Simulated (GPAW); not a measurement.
# 1 ML Co on Au(111), fcc site, 3 substrate layers: which magnetic order is lowest

Aim: find out whether 1 ML Co on Au(111), fcc site, 3 substrate layers carries moments, and which collinear order costs least.

Method: PBE; plane waves with GPAW's PAW setups, scalar-relativistic, in GPAW 26.7.0.

Report form: the programs' logs are mostly left out.

## (1) Set-up

The cell holds 4 atoms: 3 Au and 1 Co. Cell: a = 2.878 Å, b = 2.878 Å, c = 20.814 Å, α = 90.0°, β = 90.0°, γ = 120.0°. pseudomorphic film on the substrate's lattice, hard-sphere layer spacings, unrelaxed, 14 A of vacuum. Vacuum lies along c.

## (2) Start 1: ferro +

The parallel start comes first: it fits the smallest cell, keeps the most symmetry and shows whether parallel moments form.

order1.py

```python
import json
import numpy as np
from ase import Atoms
from ase.parallel import paropen, parprint
from gpaw import GPAW

atoms = Atoms(['Au', 'Au', 'Au', 'Co'],
    cell=[[2.877925, 0.0, 0.0],
         [-1.438962, 2.492356, 0.0],
         [0.0, 0.0, 20.813798]],
    scaled_positions=[[0.0, 0.0, 0.336315],
         [0.666667, 0.333333, 0.449212],
         [0.333333, 0.666667, 0.562109],
         [0.0, 0.0, 0.663685]],
    pbc=True,
    magmoms=[0.0, 0.0, 0.0, 2.0])
atoms.calc = GPAW(mode={'name': 'pw', 'ecut': 500},
    xc='PBE',
    kpts={'size': (14, 14, 1), 'gamma': True},
    occupations={'name': 'fermi-dirac', 'width': 0.05},
    convergence={'density': 1e-05, 'energy': 1e-05},
    maxiter=250,
    symmetry={'tolerance': 1e-4},
    txt='order1.txt')
e = atoms.get_potential_energy(force_consistent=True)
res = {'free_energy': e, 'energy_sigma0': atoms.get_potential_energy(), 'fermi_energy': atoms.calc.get_fermi_level()}
res['moments'] = atoms.get_magnetic_moments().tolist()
res['total'] = atoms.get_magnetic_moment()
parprint('site moments (muB):', np.round(res['moments'], 3))
parprint(f"total moment: {res['total']:.3f} muB")
parprint(f'free energy: {e:.6f} eV')
atoms.calc.write('order1.gpw')
with paropen('results.json', 'w') as f:
    json.dump(res, f)
```

Started as:

```
$ OMP_NUM_THREADS=1 mpirun -n 4 gpaw python order1.py > order1.log
```

Run time: 44 s. Hardware: 4 MPI ranks of Arm Neoverse V2, shared host; peak memory 0.94 GiB.

Spin moment in the augmentation sphere by atom:

```
atom  spin moment in the augmentation sphere (μB)
 Au1                                         0.01
 Au2                                         0.01
 Au3                                         0.03
 Co4                                         1.99
```

This step gave:

* magnetization: 2.011 μB
* final state: ferromagnetic

After 23 cycles the largest moment stands at 1.99 μB.

## (3) Start 2: antiferro q=(0,1/2,0) +-

An opposed order shows whether the pairs that it reverses prefer unlike signs.

This order needs a doubled cell of 8 atoms. Its mesh is chosen so that both cells sample the same points.

order2.py

```python
import json
import numpy as np
from ase import Atoms
from ase.parallel import paropen, parprint
from gpaw import GPAW

atoms = Atoms(['Au', 'Au', 'Au', 'Au', 'Au', 'Au', 'Co', 'Co'],
    cell=[[2.877925, 0.0, 0.0],
         [-2.877924, 4.984712, 0.0],
         [0.0, 0.0, 20.813798]],
    scaled_positions=[[0.0, 0.0, 0.336315],
         [0.0, 0.5, 0.336315],
         [0.666667, 0.1666665, 0.449212],
         [0.666667, 0.6666665, 0.449212],
         [0.333333, 0.3333335, 0.562109],
         [0.333333, 0.8333335, 0.562109],
         [0.0, 0.0, 0.663685],
         [0.0, 0.5, 0.663685]],
    pbc=True,
    magmoms=[0.0, 0.0, 0.0, 0.0, 0.0, 0.0, 2.0, -2.0])
atoms.calc = GPAW(mode={'name': 'pw', 'ecut': 500},
    xc='PBE',
    kpts={'size': (14, 7, 1), 'gamma': True},
    occupations={'name': 'fermi-dirac', 'width': 0.05},
    convergence={'density': 1e-05, 'energy': 1e-05},
    maxiter=250,
    symmetry={'tolerance': 1e-4},
    txt='order2.txt')
e = atoms.get_potential_energy(force_consistent=True)
res = {'free_energy': e, 'energy_sigma0': atoms.get_potential_energy(), 'fermi_energy': atoms.calc.get_fermi_level()}
res['moments'] = atoms.get_magnetic_moments().tolist()
res['total'] = atoms.get_magnetic_moment()
parprint('site moments (muB):', np.round(res['moments'], 3))
parprint(f"total moment: {res['total']:.3f} muB")
parprint(f'free energy: {e:.6f} eV')
atoms.calc.write('order2.gpw')
with paropen('results.json', 'w') as f:
    json.dump(res, f)
```

Started as:

```
$ OMP_NUM_THREADS=1 mpirun -n 4 gpaw python order2.py > order2.log
```

It took 11 min on 4 MPI ranks; peak memory 1.9 GiB; 43 min of CPU time.

Spin moment in the augmentation sphere by atom:

```
atom  spin moment in the augmentation sphere (μB)
 Au1                                         0.00
 Au2                                         0.00
 Au3                                         0.00
 Au4                                         0.00
 Au5                                        -0.02
 Au6                                         0.02
 Co7                                         1.86
 Co8                                        -1.86
```

Numbers from this step:

- magnetization: 0 μB
- final state: antiferromagnetic

It lies 136 meV a seeded atom over the first start, and its largest moment is 1.86 μB against 1.99 μB.

## (4) Order 3, typed as no spin polarisation

A run without seeds gives the energy of the state without moments.

nospin.py

```python
import json
import numpy as np
from ase import Atoms
from ase.parallel import paropen, parprint
from gpaw import GPAW

atoms = Atoms(['Au', 'Au', 'Au', 'Co'],
    cell=[[2.877925, 0.0, 0.0],
         [-1.438962, 2.492356, 0.0],
         [0.0, 0.0, 20.813798]],
    scaled_positions=[[0.0, 0.0, 0.336315],
         [0.666667, 0.333333, 0.449212],
         [0.333333, 0.666667, 0.562109],
         [0.0, 0.0, 0.663685]],
    pbc=True)
atoms.calc = GPAW(mode={'name': 'pw', 'ecut': 500},
    xc='PBE',
    kpts={'size': (14, 14, 1), 'gamma': True},
    occupations={'name': 'fermi-dirac', 'width': 0.05},
    convergence={'density': 1e-05, 'energy': 1e-05},
    maxiter=250,
    symmetry={'tolerance': 1e-4},
    txt='nospin.txt')
e = atoms.get_potential_energy(force_consistent=True)
res = {'free_energy': e, 'energy_sigma0': atoms.get_potential_energy(), 'fermi_energy': atoms.calc.get_fermi_level()}
parprint(f'free energy: {e:.6f} eV')
atoms.calc.write('nospin.gpw')
with paropen('results.json', 'w') as f:
    json.dump(res, f)
```

Started as:

```
$ OMP_NUM_THREADS=1 mpirun -n 4 gpaw python nospin.py > nospin.log
```

The job ended after 19 s (4 MPI ranks; peak memory 0.82 GiB; 76 s of CPU time).

Numbers from this step:

```
final state : non-magnetic (no spin polarisation)
```

It lies 503 meV a seeded atom over the first start.

## (5) The states side by side

These are free energies at a smearing of 0.05 eV, so its entropy term is in the differences. They are divided by the number of seeded atoms, so that cells of unlike size compare. Wavevectors q in the names are fractions of the reciprocal vectors of the first run's cell.

Orders:

```
                   start        final state  typed order kept  energy over the lowest (meV a seeded atom)  largest site moment (μB)  net moment (μB a primitive cell)  mesh matched  CPU time (s)
                 ferro +      ferromagnetic               yes                                           0                     1.986                             2.011           yes         174.7
antiferro q=(0,1/2,0) +-  antiferromagnetic               yes                                         136                     1.863                                 0           yes          2569
    no spin polarisation       non-magnetic                 -                                         503                         0                                 0           yes         75.84
```

## (6) What came out

| Quantity | Value |
| --- | --- |
| lowest state found | ferromagnetic (typed ferro +) |
| largest site moment | 1.99 μB |
| next state | antiferromagnetic, 136 meV a seeded atom higher |
| energy gained by spin polarisation | 503 meV a seeded atom |

The lowest state found is ferromagnetic, reached from the start ferro +, with moments up to 1.99 μB. The next state costs 136 meV a seeded atom. This is the lowest of 3 finished starts, no proof of the ground state.

[Logs and program files are shortened in this print: banners, set-up blocks, solver, clock and traceback lines can be left out without a mark of their own.]

[Logs are printed without paths, hosts, clocks, repeated set-up lines and the standing remarks that a program may print on its own settings, such as how far it seeks lower states.]

[Hosts, paths, dates, database ids (printed as entryN), source tags and the programs' standing remarks are cut or masked in the printed files.]

[Where a cell is said to come from a database of computed structures, the database is the Materials Project.]
